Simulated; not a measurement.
# K on Sc(0001): change of the work function, part 3 of 5

Wanted: Δφ(θ) for K/Sc(0001), starting from the fcc site.

Plane-wave DFT, r2SCAN, built-in PAW.

So far, work function, upper face (eV): step 2 (the clean slab) 3.68; step 3 (37 atoms, coverage 0.111 ML, cell 3x3) 2.36.

**4. Adsorbate added, k-mesh 5×5×1, coverage 0.25 ML**

System of this step: K/Sc(0001). The cell holds 17 atoms: 16 Sc and 1 K. Its edges and angles: a = 6.620 Å, b = 6.620 Å, c = 29.247 Å, α = 90.0°, β = 90.0°, γ = 60.0°. Vacuum lies along c.

Another coverage, to see how the dipoles act on each other as their distance changes.

Contents of input.yaml:

```yaml
crystal:
  lattice:
    - [6.62, 0.0, 0.0]
    - [3.31, 5.733088173, 0.0]
    - [0.0, 0.0, 29.2469943085]
  atoms:
    - { symbol: Sc, position: [0.3333333333, 0.3333333333, 0.307723929] }
    - { symbol: Sc, position: [0.0, 0.0, 0.3979236252] }
    - { symbol: Sc, position: [0.3333333333, 0.3333333333, 0.4886627738] }
    - { symbol: Sc, position: [0.0, 0.0, 0.5753882813] }
    - { symbol: Sc, position: [0.3333333333, 0.8333333333, 0.307723929] }
    - { symbol: Sc, position: [0.0, 0.5, 0.3979236252] }
    - { symbol: Sc, position: [0.3333333333, 0.8333333333, 0.4886627738] }
    - { symbol: Sc, position: [0.0, 0.5, 0.5753882813] }
    - { symbol: Sc, position: [0.8333333333, 0.3333333333, 0.307723929] }
    - { symbol: Sc, position: [0.5, 0.0, 0.3979236252] }
    - { symbol: Sc, position: [0.8333333333, 0.3333333333, 0.4886627738] }
    - { symbol: Sc, position: [0.5, 0.0, 0.5753882813] }
    - { symbol: Sc, position: [0.8333333333, 0.8333333333, 0.307723929] }
    - { symbol: Sc, position: [0.5, 0.5, 0.3979236252] }
    - { symbol: Sc, position: [0.8333333333, 0.8333333333, 0.4886627738] }
    - { symbol: Sc, position: [0.5, 0.5, 0.5753882813] }
    - { symbol: K, position: [0.1666666667, 0.1666666667, 0.692276071] }
kpoints:
  mp_grid: { grid: [5, 5, 1] }
hamiltonian:
  xc: r2scan
scf:
  occupations: { method: fermi_dirac, width: 0.1 }
  convergence: { dr2_threshold: 1.0e-08 }
efield:
  axis: 3
  dipole_correction: true
  ramp_position: 0.97
  ramp_width: 0.06
relax:
  f_tol: 0.02
  max_steps: 60
  constraints: [{ sites: [0, 1, 4, 5, 8, 9, 12, 13] }]
output:
  bader: true
  dos: { projected: true, e_range: [-8, 4] }
  write_potential: true
  write_density: true
  volumetric_format: npy
  elf: true
```

Launch:

```bash
> dft run input.yaml --threads 8 --pin off --max-ram 12288MiB --backend cpu --events-out ev --progress --plain --runs-dir out
```

Numbers of over 12 decimals in the logs are rounded to 6 here.

The program printed:

```text
[...]
Crystal: 17 atoms, lattice volume = 1110.012 Å³
Basis set: ecut = 500 eV, 28031 PW (Γ), exchange–correlation on 200×200×864 points (64 copies of the dense FFT grid, shifted against one another)
Bands: 111, of which v1, the nominal top of the filled ones, is band 93 counted from 1 (92 counted from 0)
Symmetry: 6 space group operations
[...]
k-points: 5 of 25 (time reversal used)
[...]
SCF iter   1: F=—  HF=-35787.487668 eV  |F-HF|=—  |Δ(HF+E_count)|=         —  Δρ=1.17e-2  dr2=6.97e1  dr2_τ=5.36e-2  ethr=1.77e-3  p=0.795 e·Å  D=1.30e-1 V/Å  ΔV_dip=-3.79 eV  dr2_dipole=6.57e1  V_vac-E_F(+/−)=-0.25/3.54 eV  ⟨swp⟩=22.2  Hψ=4096  notcnv=0
[...]
SCF iter  13: F=-35786.386008 eV  HF=-35786.386008 eV  |F-HF|=5.82e-11  |Δ(HF+E_count)|=   3.00e-8  Δρ=4.30e-7  dr2=7.57e-9  dr2_τ=1.64e-10  ethr=5.41e-12  p=0.429 e·Å  D=7.00e-2 V/Å  ΔV_dip=-2.05 eV  dr2_dipole=1.21e-9  V_vac-E_F(+/−)=1.70/3.75 eV  ⟨swp⟩=16.0  Hψ=5827  notcnv=0
SCF 1 converged in 13 iterations: F = -35786.386008 eV  dr2 = 7.57e-9
[...]
relax step   1: F+E_penalty+E_count = -35786.38600849 eV  Δ(F+E_penalty+E_count) = +0.000e0 eV  max|allowed force component| = 2.562e-1 eV/Å  Δτ_max = 0.0000 Å  (13 SCF iters, accepted)
[...]
SCF iter  10: F=-35786.408031 eV  HF=-35786.408031 eV  |F-HF|=3.89e-9  |Δ(HF+E_count)|=   8.96e-9  Δρ=5.24e-7  dr2=1.00e-8  dr2_τ=1.42e-10  ethr=5.41e-12  p=0.429 e·Å  D=7.00e-2 V/Å  ΔV_dip=-2.05 eV  dr2_dipole=5.97e-10  V_vac-E_F(+/−)=1.70/3.75 eV  ⟨swp⟩=12.4  Hψ=4127  notcnv=0
SCF 2 converged in 10 iterations: F = -35786.408031 eV  dr2 = 1.00e-8
[...]
relax step   2: F+E_penalty+E_count = -35786.40803124 eV  Δ(F+E_penalty+E_count) = -2.202e-2 eV  max|allowed force component| = 6.511e-2 eV/Å  Δτ_max = 0.0764 Å  (10 SCF iters, accepted)
SCF iter   1: F=—  HF=-35786.345345 eV  |F-HF|=—  |Δ(HF+E_count)|=         —  Δρ=9.86e-4  dr2=4.51e-2  dr2_τ=1.14e-1  ethr=4.17e-4  p=0.429 e·Å  D=7.00e-2 V/Å  ΔV_dip=-2.05 eV  dr2_dipole=6.47e-4  V_vac-E_F(+/−)=1.70/3.75 eV  ⟨swp⟩=2.0  Hψ=846  notcnv=0
[...]
SCF iter   9: F=-35786.410511 eV  HF=-35786.410511 eV  |F-HF|=1.63e-9  |Δ(HF+E_count)|=   1.86e-8  Δρ=4.01e-7  dr2=5.37e-9  dr2_τ=1.01e-10  ethr=5.41e-12  p=0.429 e·Å  D=6.99e-2 V/Å  ΔV_dip=-2.05 eV  dr2_dipole=4.54e-10  V_vac-E_F(+/−)=1.70/3.75 eV  ⟨swp⟩=11.4  Hψ=4012  notcnv=0
SCF 3 converged in 9 iterations: F = -35786.410511 eV  dr2 = 5.37e-9
relax step   3: F+E_penalty+E_count = -35786.41051059 eV  Δ(F+E_penalty+E_count) = -2.479e-3 eV  max|allowed force component| = 1.686e-2 eV/Å  Δτ_max = 0.0341 Å  (9 SCF iters, accepted)
[...]
SCF iter   2: F=-35786.410511 eV  HF=-35786.410511 eV  |F-HF|=1.22e-9  |Δ(HF+E_count)|=   2.92e-9  Δρ=2.31e-7  dr2=1.53e-9  dr2_τ=2.84e-11  ethr=2.74e-12  p=0.429 e·Å  D=6.99e-2 V/Å  ΔV_dip=-2.05 eV  dr2_dipole=4.94e-11  V_vac-E_F(+/−)=1.70/3.75 eV  ⟨swp⟩=8.8  Hψ=3224  notcnv=0
SCF 4 converged in 2 iterations: F = -35786.410511 eV  dr2 = 1.53e-9
[...]
SCF converged after 2 iterations
Free energy (F): -35786.410511 eV
[...]
Internal energy: -35785.292238 eV  (E = F + TS)
E sigma→0 (E₀):  -35785.851374 eV
Entropy (-TS):   -1.118272 eV (-65.781 meV/atom)
Fermi energy:    1.918241 eV
Dipole field:    D = 0.069946 V/Å  (p = 0.429070 e·Å, saw-weighted, corrected)
Work function:   Φ+ = 1.7045 eV   Φ− = 3.7503 eV
[...]
--- Forces (eV/Å), atoms counted from 1 ---
  atom   1  Sc     0.00773104     0.00446352     0.19184415
  atom   2  Sc     0.01087505     0.00627871    -0.18162189
  atom   3  Sc     0.01461144     0.00843592     0.00351897
  atom   4  Sc    -0.00367666    -0.00212272     0.00049022
  atom   5  Sc     0.00000000    -0.00892703     0.19184415
  atom   6  Sc    -0.00000000    -0.01255743    -0.18162189
  atom   7  Sc     0.00000000    -0.01687184     0.00351897
  atom   8  Sc    -0.00000000     0.00424544     0.00049022
  atom   9  Sc    -0.00773104     0.00446352     0.19184415
  atom  10  Sc    -0.01087505     0.00627871    -0.18162189
  atom  11  Sc    -0.01461144     0.00843592     0.00351897
  atom  12  Sc     0.00367666    -0.00212272     0.00049022
  atom  13  Sc     0.00000000     0.00000000     0.20119563
  atom  14  Sc    -0.00000000    -0.00000000    -0.25466786
  atom  15  Sc    -0.00000000     0.00000000     0.00976720
  atom  16  Sc    -0.00000000    -0.00000000     0.00227580
  atom  17  K     -0.00000000     0.00000000    -0.00105163
  max |Σ_I F_I| component: 2.13e-4 eV/Å
--- Band table (eV; the first three rows and the last of 5) ---
  k-point 0: bands = [... 89 lower, 1.6854, 1.7175, 1.7382, 1.7389, 1.7389, 1.9713, 2.3665, 2.3929, ... 14 higher]
  k-point 1: bands = [... 89 lower, 1.7355, 1.7501, 1.7813, 1.7980, 1.8571, 1.9754, 2.2544, 2.3177, ... 14 higher]
  k-point 2: bands = [... 89 lower, 1.7624, 1.8146, 1.8892, 1.8935, 1.9208, 2.0906, 2.1013, 2.1313, ... 14 higher]
  k-point 4: bands = [... 89 lower, 1.8020, 1.8342, 1.8849, 1.9450, 1.9833, 2.1029, 2.1388, 2.2050, ... 14 higher]
--- Relaxed structure (3 steps of the walk, 3 accepted, 0 SCFs on fresh bases) ---
  F+E_penalty+E_count = -35786.41051059 eV   max|allowed force component| = 1.686e-2 eV/Å
  atoms:
    - { symbol: Sc, position: [0.333333, 0.333333, 0.307723929] }
[...]
- { symbol: Sc, position: [0.333553, 0.333553, 0.487979] }
    - { symbol: Sc, position: [0.00113175, 0.00113175, 0.573387] }
    - { symbol: Sc, position: [0.333333, 0.833333, 0.307723929] }
    - { symbol: Sc, position: [2.7755575615628914e-17, 0.500000, 0.3979236252] }
    - { symbol: Sc, position: [0.333553, 0.832893, 0.487979] }
    - { symbol: Sc, position: [0.00113175, 0.497737, 0.573387] }
    - { symbol: Sc, position: [0.833333, 0.333333, 0.307723929] }
    - { symbol: Sc, position: [0.500000, 2.6667121670171398e-17, 0.3979236252] }
    - { symbol: Sc, position: [0.832893, 0.333553, 0.487979] }
    - { symbol: Sc, position: [0.497737, 0.00113175, 0.573387] }
    - { symbol: Sc, position: [0.833333, 0.833333, 0.307723929] }
    - { symbol: Sc, position: [0.5, 0.500000, 0.3979236252] }
    - { symbol: Sc, position: [0.833333, 0.833333, 0.486938] }
    - { symbol: Sc, position: [0.5, 0.500000, 0.579167] }
    - { symbol: K, position: [0.166667, 0.166667, 0.690637] }
--- Bader charges: 17 sites ---
  site symbol  charge [e]  shift [e] shared [e]
     0     Sc     -0.0026     0.0000    -0.1746
     1     Sc      0.5824     0.0000     0.1308
     2     Sc      0.7052     0.0000     0.2038
     3     Sc     -0.0714     0.0000    -0.3101
     4     Sc     -0.0026     0.0000    -0.1746
     5     Sc      0.5824     0.0000     0.1308
     6     Sc      0.7052     0.0000     0.2038
     7     Sc     -0.0713     0.0000    -0.3100
     8     Sc     -0.0026     0.0000    -0.1746
     9     Sc      0.5824     0.0000     0.1308
    10     Sc      0.7052     0.0000     0.2038
    11     Sc     -0.0713     0.0000    -0.3100
    12     Sc     -0.0014     0.0000    -0.1721
    13     Sc      0.5393     0.0000     0.1066
    14     Sc      0.7055     0.0000     0.1949
    15     Sc     -0.0298     0.0000    -0.3002
    16      K      0.6568     0.0000     0.6210
  maxima off the nuclei: 16, with 5.5116 electrons
[...]
charge, to which what the maxima have on the atom's side is counted
  estimated error of the sums over rays = 9.0e-4 e
```

It took 2 min on 8 threads of Arm Neoverse V2, shared host; peak memory 5.5 GiB.

Step by step:

| step | energy less that of the first step (eV) | largest force component (eV/Å) |
| --- | --- | --- |
| 1 | 0.0000 | 0.2562 |
| 2 | -0.0220 | 0.0651 |
| 3 | -0.0245 | 0.0169 |

The run keeps the 6 symmetry operations that it works with, so distortions that break them were not tested.

The atoms that moved most (Å):

| atom | dx | dy | dz | length |
| --- | --- | --- | --- | --- |
| Sc16 | 0.000 | 0.000 | 0.111 | 0.111 |
| Sc4 | 0.011 | 0.006 | -0.059 | 0.060 |
| Sc12 | -0.011 | 0.006 | -0.059 | 0.060 |
| Sc8 | 0.000 | -0.013 | -0.059 | 0.060 |
| Sc15 | 0.000 | 0.000 | -0.050 | 0.050 |
| K17 | 0.000 | 0.000 | -0.048 | 0.048 |
| Sc7 | 0.000 | -0.003 | -0.020 | 0.020 |
| Sc11 | -0.002 | 0.001 | -0.020 | 0.020 |

Numbers from this step:

```
energy at zero smearing        : -35785.8514 eV
work function, upper face      : 1.705 eV
work function, lower face      : 3.750 eV
dipole along the normal        : 0.4291 e·Å
step between the vacuum levels : -2.046 eV
```

Running mean over 2.638 Å of the planar mean; the ramp of the sawtooth is left out. Table of electron's electrostatic potential energy less the Fermi level by z:

| z (Å) | electron's electrostatic potential energy less the Fermi level (eV) |
| --- | --- |
| 3.5 | 3.75 |
| 4.0 | 3.75 |
| 4.5 | 3.74 |
| 5.0 | 3.71 |
| 5.5 | 3.65 |
| 6.0 | 3.47 |
| 6.5 | 3.02 |
| 7.0 | 1.91 |
| 7.5 | -0.488 |
| 8.0 | -3.54 |
| 8.5 | -5.25 |
| 9.0 | -5.62 |
| 9.5 | -5.47 |
| 10.0 | -5.29 |
| 10.5 | -5.20 |
| 11.0 | -5.18 |
| 11.5 | -5.20 |
| 12.0 | -5.24 |
| 12.5 | -5.28 |
| 13.0 | -5.29 |
| 13.5 | -5.24 |
| 14.0 | -5.20 |
| 14.5 | -5.24 |
| 15.0 | -5.45 |
| 15.5 | -5.70 |
| 16.0 | -5.64 |
| 16.5 | -5.57 |
| 17.0 | -5.46 |
| 17.5 | -4.65 |
| 18.0 | -2.45 |
| 18.5 | 0.0986 |
| 19.0 | 1.12 |
| 19.5 | 1.06 |
| 20.0 | 0.780 |
| 20.5 | 0.520 |
| 21.0 | 0.489 |
| 21.5 | 0.849 |
| 22.0 | 1.31 |
| 22.5 | 1.54 |
| 23.0 | 1.62 |
| 23.5 | 1.66 |
| 24.0 | 1.68 |
| 24.5 | 1.69 |
| 25.0 | 1.70 |
| 25.5 | 1.70 |
| 26.0 | 1.70 |

The density of states has structure finer than the step of the table below, so its rows give means over 0.25 eV, whole bins alone (the curve runs from -8 to 0.84 eV). Peaks (eV: height): -1.440: 63.9, -0.300: 50.7, -0.150: 61.1, -0.030: 106, 0.060: 63.9, 0.270: 38.4, 0.480: 91.9.

Density of states against energy, zero at the Fermi level; means over each step:

| energy (eV) | density of states (states/eV a cell) |
| --- | --- |
| -5.50 | 0 |
| -5.25 | 0.0678 |
| -5.00 | 1.30 |
| -4.75 | 1.29 |
| -4.50 | 1.61 |
| -4.25 | 3.12 |
| -4.00 | 2.72 |
| -3.75 | 5.26 |
| -3.50 | 0.166 |
| -3.25 | 3.51 |
| -3.00 | 6.36 |
| -2.75 | 6.81 |
| -2.50 | 3.55 |
| -2.25 | 4.69 |
| -2.00 | 11.6 |
| -1.75 | 9.83 |
| -1.50 | 16.0 |
| -1.25 | 12.9 |
| -1.00 | 14.7 |
| -0.75 | 13.9 |
| -0.50 | 20.9 |
| -0.25 | 38.7 |
| 0.00 | 41.7 |
| 0.25 | 29.4 |
| 0.50 | 30.5 |

Projected DOS per atom over height of the atomic layer and energy from the Fermi level. Layers: Sc4 Sc4 Sc4 Sc4 K from below.

Values in states/eV, 22 rows by 5 columns, each cell a mean:
```
1.85 0.72 0.64 1.54 0.08
2.51 1.03 0.87 2.01 0.06
2.05 2.04 2.15 2.32 0.77
0.95 0.85 0.84 0.96 0.74
0.93 0.98 1.00 0.94 0.05
0.78 0.77 0.77 0.77 0.08
0.52 0.74 0.74 0.51 0.08
0.43 0.39 0.39 0.42 0.07
0.29 0.37 0.36 0.28 0.03
0.43 0.30 0.30 0.42 0.05
0.08 0.08 0.08 0.07 0.01
0.29 0.27 0.27 0.28 0.02
0.18 0.19 0.19 0.18 0.01
0.06 0.13 0.12 0.05 0.00
0.04 0.09 0.09 0.04 0.00
0.00 0.00 0.00 0.00 0.00
0.00 0.00 0.00 0.00 0.00
0.00 0.00 0.00 0.00 0.00
0.00 0.00 0.00 0.00 0.00
0.00 0.00 0.00 0.00 0.00
0.00 0.00 0.00 0.00 0.00
0.00 0.00 0.00 0.00 0.00
```
Columns: height of the atomic layer (Å) from 9 to 20.2 (not evenly spaced); rows upwards: energy from the Fermi level (eV) from -7.96 to 0.745.

Valence density in the ca plane at fractional y = 0.000, with atoms of Sc within 0.2 Å of it. It is the smooth field of the valence electrons, not physical close to the nuclei.

Ten steps, logarithmic in the rise over the least value, from '0' (0.0 e/Å³) to '9' (7.2 e/Å³), each cell a mean:
```
37998522222222369996210000000000000000000000
24776322222222246764110000000000000000000000
22333222222222223332100000000000000000000000
22222222233322222211100000000000000000000000
22222222233322222211100000000000000000000000
22222222223222222221100000000000000000000000
23564222222222235553110000000000000000000000
36897422222222258985210000000000000000000000
37999622222222379997310000000000000000000000
37998522222222369996210000000000000000000000
25776322222222246764210000110000000000000000
22333222222222223432111011221000000000000000
22222222233322222221111112332100000000000000
22222222233322222211111113443100000000000000
22222222223222222221111012332100000000000000
23564222222222235653111001111000000000000000
36897422222222258985210000000000000000000000
37999622222222379997310000000000000000000000
```
Columns run along c (16.0 Å, from fractional 0.36 to 0.91 of the cell), rows up along a (6.6 Å). Atoms in or near the plane, at fractional coordinates: Sc at (0.40, 0.00), Sc at (0.57, 0.00), Sc at (0.40, 0.50), Sc at (0.57, 0.50).

Electrostatic potential energy in the ca plane at fractional y = 0.000, with atoms of Sc within 0.2 Å of it. With pseudopotentials it is smooth inside the atoms' cores, unlike the true potential.

Values in eV, 10 rows by 16 columns, each cell a mean:
```
-21 -35  -1   3   3 -13 -39  -5   5   5   4   4   4   4   4   4
 -2  -5   2  -3   0   0  -6   2   5   5   5   4   4   4   4   4
  3   2   3  -7  -2   3   1   4   5   5   5   5   4   4   4   4
 -6 -12   1   0   1  -3 -13   0   5   5   5   4   4   4   4   4
-26 -42  -2   4   4 -18 -46  -7   4   4   4   4   4   4   4   4
-21 -35  -1   3   3 -14 -40  -5   4   2   2   3   4   4   4   4
 -2  -5   2  -2   0   0  -6   2   3  -2  -1   3   4   4   4   4
  3   2   3  -6  -3   3   1   4   3  -5  -2   2   4   4   4   4
 -6 -12   1   0   1  -3 -14   0   3   0   0   3   4   4   4   4
-26 -42  -2   4   4 -18 -46  -7   4   3   3   4   4   4   4   4
```
Columns run along c (16.0 Å, from fractional 0.36 to 0.91 of the cell; values clipped at the 3rd and 97th percentile), rows up along a (6.6 Å). Atoms in or near the plane, at fractional coordinates: Sc at (0.40, 0.00), Sc at (0.57, 0.00), Sc at (0.40, 0.50), Sc at (0.57, 0.50).

ELF in the ca plane at fractional y = 0.000, with atoms of Sc within 0.2 Å of it. It is the smooth field of the valence electrons, not physical close to the nuclei.

Ten even steps from '0' (0.00) to '9' (0.81), each cell a mean:
```
27758514888984168587103442100000000000000000
14786214543454127873013444321111100000000000
21221133211124311211134544433221100000000000
54223553112113553222455544433221100000000000
65334663112113665334555544433221100000000000
42111343111113431111245544433221100000000000
12553124322234214541024544332211100000000000
16888414666774158885113443210011100000000000
28527614899994276168203431000000000000000000
27758514888984167477113310000000000000000000
14786214543454137873124100121000000000000000
21221134211123312221254102564200000100000000
54223563112113553223674015897300000100000000
65334663112113664334674016997410000100000000
42111353111113431112464014786300000100000000
12553124322234214641134101342100000100000000
16888414776774158786114200000000000000000000
28527614899994276168203420000000000000000000
```
Columns run along c (16.0 Å, from fractional 0.36 to 0.91 of the cell), rows up along a (6.6 Å). Atoms in or near the plane, at fractional coordinates: Sc at (0.40, 0.00), Sc at (0.57, 0.00), Sc at (0.40, 0.50), Sc at (0.57, 0.50).

The relaxation took 3 steps and lowered the energy by 0.025 eV; the largest force on the free atoms ends at 0.017 eV/Å.

By hand: a sheet of dipoles makes a step −p/(ε₀A) in the electron's potential. With e/ε₀ = 180.95 V·Å, p = 0.4291 e·Å and A = 37.95 Å², that is −180.95 × (0.4291) / 37.95 = -2.046 eV, and the two vacuum levels of the run differ by -2.046 eV.

The covered face has 1.70 eV, -1.97 eV against the clean one; the bare back face has moved by +0.00 eV, a measure of how thin the slab is.

**5. Work function against coverage**

This step: plane-wave DFT, r2SCAN, built-in PAW; work function against coverage.

The runs are now put side by side.

This step gave:

```yaml
work_function_of_the_clean_face: 3.678 eV
largest_change_of_the_work_function: -1.973 eV
```

Work function of the covered face against coverage:

| coverage (adsorbates/nm²) | work function of the covered face (eV) |
| --- | --- |
| 0.00 | 3.68 |
| 1.17 | 2.36 |
| 2.63 | 1.70 |

The dipole per adsorbate comes from the change of the cell's dipole. Coverage, by row:

| coverage (1/nm²) | coverage (ML) | work function (eV) | change (eV) | dipole per adsorbate, positive end outwards (debye) | mean height of the added atoms over the highest substrate atom (Å) |
| --- | --- | --- | --- | --- | --- |
| 1.171 | 0.1111 | 2.359 | -1.319 | 2.986 | 3.297 |
| 2.635 | 0.25 | 1.705 | -1.973 | 1.99 | 3.26 |

(Continued in part 4 of 5.)

[Logs are printed without paths, hosts, clocks, repeated set-up lines and the standing remarks that a program may print on its own settings, such as how far it seeks lower states.]

[Hosts, paths, dates, database ids (printed as entryN), source tags and the programs' standing remarks are cut or masked in the printed files.]

[Maps of the electrostatic potential energy from the program leave out the sawtooth potential of an applied field or a dipole correction, so their vacuum need not be flat; planar profiles and work functions include it.]

[The density of states shown here was stored with 400 of the rows of the run's finer table, so its peaks can read low, often by over a quarter, or be missed, and its means over a window can be off by a tenth or more.]
